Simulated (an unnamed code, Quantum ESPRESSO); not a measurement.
# STM maps of silicene, 3×3 cell, one Si vacancy, part 3 of 5

Wanted: constant-height and constant-current maps of silicene, 3×3 cell, one Si vacancy.

Quantum ESPRESSO 7.5; plane-wave DFT, PBE, GBRV ultrasoft pseudopotentials; geometry and cross-check by the unnamed code with PAW datasets.

So far. Step 2 (Relaxation with the unnamed code): The relaxation lowers the energy by 25 meV an atom. Step 4 (Electrostatic potential): The vacuum is flat to 1.2 meV/Å, so its level is well defined. Inside the slab the curve depends on the local part of the pseudopotentials; only the vacuum level has a meaning of its own.

## (5) Denser mesh at fixed density

An energy window needs more k-points and empty bands than the ground state, and tightly converged tails in the vacuum.

File nscf.in:

```
&control
  prefix = 'nscf'
  outdir = './out'
  pseudo_dir = './pseudo'
  calculation = 'nscf'
/
&system
  ibrav = 0
  nat = 17
  ntyp = 1
  ecutwfc = 40
  ecutrho = 200
  occupations = 'smearing'
  smearing = 'gaussian'
  degauss = 0.01
  nbnd = 50
  nspin = 2
  starting_magnetization(1) = 0.17
/
&electrons
  conv_thr = 1e-09
  mixing_beta = 0.4
  electron_maxstep = 120
  mixing_mode = 'local-TF'
  diago_full_acc = .true.
/
ATOMIC_SPECIES
  Si  28.0850  si_pbe_v1.uspp.F.UPF
CELL_PARAMETERS angstrom
  11.61000000000000 0.00000000000000 0.00000000000000
  -5.80500000000000 10.05455493790000 0.00000000000000
  0.00000000000000 0.00000000000000 15.45000000000000
ATOMIC_POSITIONS crystal
  Si  0.206312511616 0.127020741273 0.487836378141
  Si  0.206312878856 0.412625498823 0.487836521143
  Si  0.220113476617 0.776723483326 0.486662437569
  Si  0.556609963125 0.113219957675 0.486662382164
  Si  0.551383312190 0.442358337731 0.495947090983
  Si  0.556609960121 0.776723504595 0.486662326748
  Si  0.920708078468 0.127020543947 0.487836430467
  Si  0.890975053849 0.442358280065 0.495947079521
  Si  0.890974892274 0.781949821516 0.495947125959
  Si  0.118025174797 0.550250574727 0.510044221772
  Si  0.118024967748 0.901107802091 0.510044358633
  Si  0.432225440534 0.215308304420 0.510044354238
  Si  0.432225562414 0.550250678948 0.510044279823
  Si  0.444444443145 0.888888939072 0.504904892640
  Si  0.783082788118 0.215308239815 0.510044343420
  Si  0.777777725393 0.555555428728 0.508928264149
  Si  0.783082659634 0.901107641049 0.510044405830
K_POINTS automatic
  5 5 1 0 0 0
```

Command:

```sh
cp -r out/scf.save out/nscf.save
cp out/scf.xml out/nscf.xml
OMP_NUM_THREADS=1 mpirun -n 4 pw.x -nk 1 -in nscf.in > nscf.out
```

What it wrote:

```text
[banner, memory and clock lines left out]
Program PWSCF v.7.5 starts
[citation notice left out]

[...]
Message from routine setup:
[...]
bravais-lattice index     =            0
     lattice parameter (alat)  =      21.9397  a.u.
     unit-cell volume          =   12170.8289 (a.u.)^3
     number of atoms/cell      =           17
     number of atomic types    =            1
     number of electrons       =        68.00
     number of Kohn-Sham states=           50
     kinetic-energy cutoff     =      40.0000  Ry
     charge density cutoff     =     200.0000  Ry
     Exchange-correlation= SLA  PW   PBE  PBE
                           (   1   4   3   4   0   0   0)

[...]
PseudoPot. # 1 for Si read from file:
     ./pseudo/si_pbe_v1.uspp.F.UPF
     Pseudo is Ultrasoft + core correction, Zval =  4.0
     Generated by new atomic code, or converted to UPF format
     Using radial grid of  899 points,  6 beta functions with:
                l(1) =   0
                l(2) =   0
                l(3) =   1
                l(4) =   1
                l(5) =   2
                l(6) =   2
     Q(r) pseudized with  8 coefficients,  rinner =    0.900   0.900   0.900
                                                       0.900   0.900

     atomic species   valence    mass     pseudopotential
     Si                4.00    28.08500     Si( 1.00)

     Starting magnetic structure
     atomic species   magnetization
     Si              0.170

      6 Sym. Ops. (no inversion) found ( 4 have fractional translation)

[...]
number of k points=     5  Gaussian smearing, width (Ry)=  0.0100
[...]
Dense  grid:   581639 G-vectors     FFT dimensions: ( 108, 108, 135)

     Smooth grid:   416073 G-vectors     FFT dimensions: (  90,  90, 120)

     Generating pointlists ...
     new r_m :   0.0808 (alat units)  1.7719 (a.u.) for type    1

     The potential is recalculated from file :
     ./out/nscf.save/charge-density

     negative rho (up, down):  2.963E-03 2.963E-03
     Starting wfcs are   68 randomized atomic wfcs

     Band Structure Calculation
     Davidson diagonalization with overlap

     ethr =  1.47E-12,  avg # of iterations = 69.3

     End of band structure calculation

 ------ SPIN UP ------------

          k = 0.0000 0.0000 0.0000 ( 52007 PWs)   bands (ev):

   -13.3911 -12.3279 -12.2623 -12.2623 -12.1202 -12.1202 -11.4710 -10.2058
   -10.1675 -10.1675  -9.3818  -8.1314  -8.1265  -8.1265  -7.8292  -7.8292
    -6.7907  -6.7907  -5.9470  -5.2619  -4.9874  -4.8318  -4.8318  -4.5920
    -4.2818  -4.2818  -4.2627  -4.1799  -4.1799  -4.0934  -4.0934  -3.5620
    -2.5840  -2.5840  -2.2976  -2.1757  -2.1757  -1.7118  -1.1269  -1.1269
    -1.1085  -1.0592  -1.0592  -0.8560  -0.3828  -0.3109  -0.3109  -0.1989
    -0.1989  -0.0046

          k = 0.0000 0.2309 0.0000 ( 51960 PWs)   bands (ev):

   -13.3440 -12.6241 -12.3897 -12.2816 -11.9060 -11.8233 -11.3582 -10.6618
   -10.3102  -9.7299  -9.3026  -8.8036  -8.4510  -8.0118  -7.5111  -7.2440
    -6.6783  -6.6506  -5.7815  -5.2047  -5.1925  -5.0652  -4.8989  -4.6966
    -4.5965  -4.4373  -4.3983  -4.2623  -4.1633  -3.9276  -3.8387  -3.4433
    -2.9387  -2.8049  -2.5247  -2.4048  -1.8460  -1.5546  -1.2337  -0.9742
    -0.8872  -0.8116  -0.7407  -0.6372  -0.5794  -0.4957  -0.3518   0.0961
     0.2029   0.3262

[...]
the Fermi energy is    -2.8268 ev
     (compare with:    -2.8371 eV, computed in scf)

[...]
```

Numbers from this step:

```
Fermi energy : -2.827 eV
```

Routines nest. By routine:

```csv
routine,calls
PWSCF,1
electrons,1
c_bands,1
cegterg,38
h_psi,741
vloc_psi,741
fftw,37894
h_psi:calbec,741
calbec,741
add_vuspsi,741
s_psi,741
cdiaghg,703
init_run,1
g_psi,693
```

## (6) Image for the window -1 to 0 eV

plot_num = 10 sums |ψ|² between emin and emax. In the Tersoff-Hamann picture the current is taken as proportional to this sum, best at low bias; filled states show at negative sample bias.

File ildos0.in:

```
&inputpp
  prefix = 'nscf'
  outdir = './out'
  filplot = 'ildos0.dat'
  plot_num = 10
  emin = -3.8268
  emax = -2.8268
/
```

Command:

```sh
OMP_NUM_THREADS=1 mpirun -n 4 pp.x -in ildos0.in > ildos0.out
```

What it wrote:

```text
[banner, memory and clock lines left out]
Program POST-PROC v.7.5 starts

          URL

     ./out/nscf.save/

     IMPORTANT: XC functional enforced from input :
     Exchange-correlation= PBE
                           (   1   4   3   4   0   0   0)
     Any further DFT definition will be discarded
     Please, verify this is what you really want

     negative rho (up, down):  2.963E-03 2.963E-03

     Calling punch_plot, plot_num =  10
     Writing data to file  ildos0.dat
     Message from routine chdens:
     namelist plot not found or invalid, exiting
```

Read from the output:

| Quantity | Value |
| --- | --- |
| corrugation, -1 to 0 eV, current set at 2.5 Å | 1.236 Å |
| corrugation, -1 to 0 eV, current set at 3.5 Å | 0.9725 Å |
| decay constant κ of the states from -1 to 0 eV (the density falls as exp(−2κz)) | 1.353 Å⁻¹ |

Window -1 to 0 eV. The planar mean of the window's density by height over the top atom:

```csv
height over the top atom (Å),planar mean of the window's density (e/Å³)
1.50,0.00746
1.70,0.00475
1.90,0.00295
2.10,0.00180
2.30,0.00109
2.50,6.5e-4
2.70,3.8e-4
2.90,2.3e-4
3.10,1.3e-4
3.30,7.7e-5
3.50,4.5e-5
3.70,2.6e-5
3.90,1.5e-5
4.10,8.6e-6
4.30,4.9e-6
4.50,2.7e-6
4.70,1.5e-6
4.90,8.6e-7
```

Density over a1 and a2. Window -1 to 0 eV about the Fermi level; constant height, 2.5 Å over the top atom.

Ten even steps from '0' (0.13 × 1e-3 e/Å³) to '9' (1.63 × 1e-3 e/Å³), each cell a mean:
```
113467653200001345542100012467654210
134677643111124566542111134677643211
345676543222345666533222346676432112
334554433333344544433333445443322222
222333333333322333333333332222222222
111123333321101122333322111112233211
000123443210000123443210000123443210
001234543100001244442100012356654210
113466653211124566542101135789864210
234677654333456776432112357999753211
345677654445667764322223568887643222
334555555555554432222333455554332222
223344444444332211222222222222222211
111223333322111112222111000112222111
011112221111011233332100001123332211
111111111111223455432100012345543221
111000011223456776543212234677654332
211001123445567765443333456777655433
211112344555555544433333445556555443
111123455544332223333332222334455443
111234554421100122333211001234555432
011345654210000123332100001235555321
```
Columns: a1 from 0 to 0.972; rows upwards: a2 from 0 to 0.972.

Tip height over the top atom over a1 and a2. Window -1 to 0 eV about the Fermi level; constant current, set by the mean density at 2.5 Å.

Ten even steps from '_' (1.68 Å) to '@' (2.82 Å), each cell a mean:
```
--++##%%%%@@@@%%##++--....--++####%%%%##**++--..::==**##%%@@@@%%##**==--
++**%%%%@@@@%%%%##++====++**##%%%%%%%%##**++====++**%%%%@@@@%%%%##++====
**##%%%%@@%%%%####******####%%%%%%%%%%##********##%%%%@@@@%%%%##**++++++
**####%%%%%%################%%%%%%################%%%%%%####************
********##############************##############************************
----==++****######****++==--====++**########**++====--==++****##****++==
....--++**########**==::____::==**########**==--....--++**########**==::
..::==**##%%%%####++--....::++**##%%%%##**++--....--++##%%%%%%%%##**==..
--++**%%%%%%%%%%##**++==++**##%%%%%%%%##**==----++**%%@@@@@@@@%%##**==--
++##%%%%@@@@@@%%####**####%%@@@@@@%%%%##**++++**##%%@@@@@@@@@@%%##**++++
**##%%%%@@@@%%%%%%####%%%%@@@@@@%%%%##********##%%@@@@@@@@@@%%####******
**####%%%%%%%%%%%%%%%%%%%%%%%%####**********######%%%%%%%%######********
++****######%%%%%%%%######****++++++********************************++++
====++****########****++========++++******++==--::::--==++++******++====
----==++++****++++++==----==++****####****==--..__..--++**######**++==--
========================++**####%%%%%%##**++------==**####%%%%%%##**++==
++====--::----==++++**####%%%%@@@@%%%%##****++++**##%%%%@@@@@@%%%%##****
**++==----==++**######%%%%@@@@@@@@%%%%############%%%%@@@@@@@@%%%%######
**++======****##%%%%%%%%%%%%%%%%%%##################%%%%%%%%%%%%%%%%####
++====++**####%%%%%%######**********##########********######%%%%%%%%##**
==--==++####%%%%%%##**++==----==++**######**++==----==++**##%%%%%%##**++
----++**##%%%%%%##**==::____::++**######**++--..__..==**##%%%%%%%%##**==
```
Columns: a1 from 0 to 0.972; rows upwards: a2 from 0 to 0.972.

Density over a1 and a2. Window -1 to 0 eV about the Fermi level; constant height, 3.5 Å over the top atom.

Ten even steps from '_' (0.91 × 1e-5 e/Å³) to '@' (9.94 × 1e-5 e/Å³), each cell a mean:
```
::----++******++==::..____..::--==++++==::::______..--++********++--::::
::====**##****==--::::::..::==++++++++==::::::::::--==****##**++==::::::
--==++++****++====::::::--++++++==++++--::--::--==++++****++====::::::::
--====++++++++==----------++++++++++--------====++++==++====--::::::::::
::::----==--====------::::::--::--::----======--------::::::::::::::::::
......::----====----::::......::::----====--::--........::::--------....
__....::----====--::::..____..::::--====----::........::--==++====::::..
__....--==++++==--::..____....--====++==--::..__..::--==****##**++----..
..::--==++**++++==::::..::--++++**++++==::......::==++**%%%%##**==--::..
::--++++##******==--==--==++****##++++--::::::::==**##%%@@%%##**==::::::
--==++**##**##****++**++##**##****==--::::::====**######%%##**++==--::::
--====**********************++====::::--::--====++**++**++++==----::::::
::----==++++++++**++++++==--==::::::::::::::--::--------::----::::::::::
::::----====++==++==----::::::::::::::::::::....::::::..::::::::::::::::
..__::::::------::::::..::::------------::....__........::----------::::
::....::..::::::::::::::::--====++++====::..........::--==++++====----::
::::::......::::::----==++********++++==----::----====++**##****++++----
--::::....::::--====++++****##****++++==--------==++++****##****++++====
--::::::::--====**********++**==++====================++************====
::::..::--==++******++==----------------==--------::----==++++****++++==
::__::--==++******====::::....::::----------::::....::::==++******++----
....--==++**##**++::::..____..::::------::::..____..::::==******++==--::
```
Columns: a1 from 0 to 0.972; rows upwards: a2 from 0 to 0.972.

Tip height over the top atom over a1 and a2. Window -1 to 0 eV about the Fermi level; constant current, set by the mean density at 3.5 Å.

Values in Å, 12 rows by 16 columns, each cell a mean:
```
3.42 3.62 3.67 3.58 3.29 3.19 3.43 3.58 3.54 3.33 3.17 3.41 3.64 3.67 3.54 3.34
3.53 3.63 3.62 3.52 3.42 3.47 3.59 3.61 3.51 3.42 3.48 3.59 3.64 3.56 3.43 3.40
3.39 3.47 3.53 3.50 3.47 3.41 3.43 3.43 3.47 3.52 3.50 3.45 3.42 3.42 3.45 3.41
3.13 3.32 3.51 3.51 3.32 3.08 3.18 3.44 3.52 3.44 3.19 3.20 3.41 3.54 3.51 3.31
3.28 3.53 3.62 3.57 3.34 3.28 3.51 3.62 3.56 3.35 3.26 3.47 3.68 3.70 3.54 3.29
3.50 3.66 3.67 3.62 3.59 3.61 3.67 3.65 3.48 3.42 3.52 3.67 3.73 3.66 3.52 3.40
3.49 3.58 3.63 3.66 3.65 3.60 3.55 3.45 3.43 3.46 3.51 3.54 3.54 3.51 3.45 3.40
3.35 3.43 3.51 3.51 3.45 3.37 3.34 3.41 3.43 3.37 3.22 3.22 3.36 3.43 3.41 3.34
3.36 3.32 3.31 3.34 3.38 3.44 3.56 3.62 3.54 3.35 3.22 3.37 3.55 3.62 3.54 3.43
3.41 3.28 3.33 3.48 3.57 3.64 3.67 3.65 3.56 3.52 3.51 3.59 3.67 3.67 3.62 3.54
3.40 3.37 3.52 3.62 3.66 3.55 3.51 3.50 3.48 3.49 3.47 3.50 3.55 3.65 3.66 3.54
3.35 3.47 3.62 3.63 3.43 3.14 3.19 3.39 3.47 3.36 3.14 3.18 3.48 3.64 3.62 3.45
```
Columns: a1 from 0 to 0.972; rows upwards: a2 from 0 to 0.972.

Density of the states in the window in the ca plane at fractional y = 0.113, with atoms of Si within 0.2 Å of it.

Ten steps, logarithmic in the rise over the least value, from '0' (0.00 Å⁻³) to '9' (0.14 Å⁻³), each cell a mean:
```
00000000000000124578988886432100000000000000
00000000000000124689897887542100000000000000
00000000000000124678775777542100000000000000
00000000000000123567766776532100000000000000
00000000000000113456777766432100000000000000
00000000000000012356677766432100000000000000
00000000000000012345666665432100000000000000
00000000000000012345544555432100000000000000
00000000000000123466655665432100000000000000
00000000000000124578755776532100000000000000
00000000000000124678798776532100000000000000
00000000000000124578755776432100000000000000
00000000000000113456655665432100000000000000
00000000000000012345544555432100000000000000
00000000000000012345666665432100000000000000
00000000000000012356677766432100000000000000
00000000000000123456777766532100000000000000
00000000000000124577766776532100000000000000
00000000000000124688776787542100000000000000
00000000000000124689897887532100000000000000
00000000000000123578988876432100000000000000
00000000000000012456777765321000000000000000
00000000000000012345566554221000000000000000
00000000000000012456787765321000000000000000
```
Columns run along c (15.4 Å), rows up along a (11.6 Å). Atoms in or near the plane, at fractional coordinates: Si at (0.49, 0.21), Si at (0.49, 0.56), Si at (0.49, 0.92).

Shared out to the nearest atoms, the density of the states in the window (by size) has 100 % on Si; its largest share on one atom is 10 % (Si2), and it takes 12 of the 17 atoms to pass 80 %.

## (7) Image for the window 0 to 1 eV

File ildos1.in:

```
&inputpp
  prefix = 'nscf'
  outdir = './out'
  filplot = 'ildos1.dat'
  plot_num = 10
  emin = -2.8268
  emax = -1.8268
/
```

Command:

```sh
OMP_NUM_THREADS=1 mpirun -n 4 pp.x -in ildos1.in > ildos1.out
```

Numbers from this step:

- decay constant κ of the states from 0 to 1 eV (the density falls as exp(−2κz)): 1.341 Å⁻¹

Window 0 to 1 eV. The planar mean of the window's density by height over the top atom:

```csv
height over the top atom (Å),planar mean of the window's density (e/Å³)
1.50,0.00371
1.70,0.00235
1.90,0.00146
2.10,8.9e-4
2.30,5.4e-4
2.50,3.2e-4
2.70,1.9e-4
2.90,1.1e-4
3.10,6.6e-5
3.30,3.9e-5
3.50,2.2e-5
3.70,1.3e-5
3.90,7.6e-6
4.10,4.4e-6
4.30,2.5e-6
4.50,1.4e-6
4.70,8.2e-7
4.90,4.7e-7
```

Density over a1 and a2. Window 0 to 1 eV about the Fermi level; constant height, 2.5 Å over the top atom.

Values in units of 1e-4 e/Å³, 12 rows by 16 columns, each cell a mean:
```
1.5 3.4 4.5 3.1 1.2 0.6 0.7 0.9 0.9 0.7 0.8 1.9 3.9 4.3 2.5 1.0
4.5 4.9 4.2 2.8 1.8 1.3 0.9 0.9 1.3 1.7 2.4 3.8 5.0 4.9 4.5 4.3
3.7 2.6 2.2 2.3 2.0 1.2 0.7 1.3 2.1 2.2 2.1 2.6 4.0 6.0 7.0 5.7
1.1 1.2 2.2 2.5 1.5 0.5 0.9 2.1 2.6 1.6 0.9 1.3 3.0 4.5 4.1 2.3
2.3 3.5 4.2 3.0 1.2 1.1 2.6 4.2 3.8 2.5 1.7 1.4 1.4 1.5 1.6 1.7
4.8 4.9 4.6 3.6 3.0 3.5 4.5 5.0 5.1 5.1 3.9 1.9 1.0 2.3 4.2 5.0
2.9 3.0 4.9 6.3 5.7 3.7 2.6 3.7 6.4 6.7 4.0 1.6 2.4 5.4 6.9 5.1
1.1 3.5 6.5 7.0 4.2 1.4 1.0 3.4 5.6 4.2 1.7 1.3 3.6 5.5 4.2 1.4
3.4 5.0 5.7 5.1 3.3 2.0 2.7 4.6 4.3 2.0 1.0 2.2 4.5 4.5 2.6 2.1
6.2 5.4 5.9 6.6 5.5 4.2 4.5 4.6 3.1 1.8 2.1 3.7 4.8 4.4 4.8 6.2
5.1 4.8 6.6 6.9 4.5 2.8 2.5 2.5 2.3 2.2 2.3 2.4 2.7 4.1 6.4 6.9
1.8 3.0 4.7 4.0 1.7 0.6 0.8 1.4 1.7 1.3 0.8 0.7 2.0 4.0 4.5 2.8
```
Columns: a1 from 0 to 0.972; rows upwards: a2 from 0 to 0.972.

## (8) Image for the window -0.4 to 0.4 eV

File ildos2.in:

```
&inputpp
  prefix = 'nscf'
  outdir = './out'
  filplot = 'ildos2.dat'
  plot_num = 10
  emin = -3.2268
  emax = -2.4268
/
```

Command:

```sh
OMP_NUM_THREADS=1 mpirun -n 4 pp.x -in ildos2.in > ildos2.out
```

Read from the output:

* decay constant κ of the states from -0.4 to 0.4 eV (the density falls as exp(−2κz)): 1.340 Å⁻¹

Window -0.4 to 0.4 eV. Table of planar mean of the window's density by height over the top atom:

```csv
height over the top atom (Å),planar mean of the window's density (e/Å³)
1.50,0.00524
1.70,0.00333
1.90,0.00206
2.10,0.00126
2.30,7.6e-4
2.50,4.6e-4
2.70,2.7e-4
2.90,1.6e-4
3.10,9.4e-5
3.30,5.5e-5
3.50,3.2e-5
3.70,1.9e-5
3.90,1.1e-5
4.10,6.2e-6
4.30,3.6e-6
4.50,2.1e-6
4.70,1.2e-6
4.90,6.7e-7
```

Density over a1 and a2. Window -0.4 to 0.4 eV about the Fermi level; constant height, 2.5 Å over the top atom.

Ten even steps from '0' (0.06 × 1e-3 e/Å³) to '9' (1.03 × 1e-3 e/Å³), each cell a mean:
```
123567653100001233321100012457764210
235677643100112344331100124677653211
456776532111234444321112345777654334
566554322112233333221222345666656555
443332222211222222222222233445666665
211112222111000011222211112234565543
000122332100000112332110001123443211
011234432100001234443210001122221100
234566643211124566653221111122211111
456777654333456777654432222222222334
566777666666667766655544322222334555
444567888887655445566654221123456665
223467999976432234566542111124566543
112468999753211134565421001235665321
123567776432111245654210001345653211
334555554432223566653210123566654322
555444555555556777642111235677665555
765445678877667765432222345677777888
765457899987655543322222344556689999
544568999764322222222222222345689997
323467886532100111221110001235688764
112457764310000112221100001245676532
```
Columns: a1 from 0 to 0.972; rows upwards: a2 from 0 to 0.972.

(Continued in part 4 of 5.)

[Logs are printed without paths, hosts, clocks, repeated set-up lines and the standing remarks that a program may print on its own settings, such as how far it seeks lower states.]

[Hosts, paths, dates, database ids (printed as entryN), source tags and the programs' standing remarks are cut or masked in the printed files.]

[Maps of the electrostatic potential energy from the unnamed code leave out the sawtooth potential of an applied field or a dipole correction, so their vacuum need not be flat; planar profiles and work functions include it.]
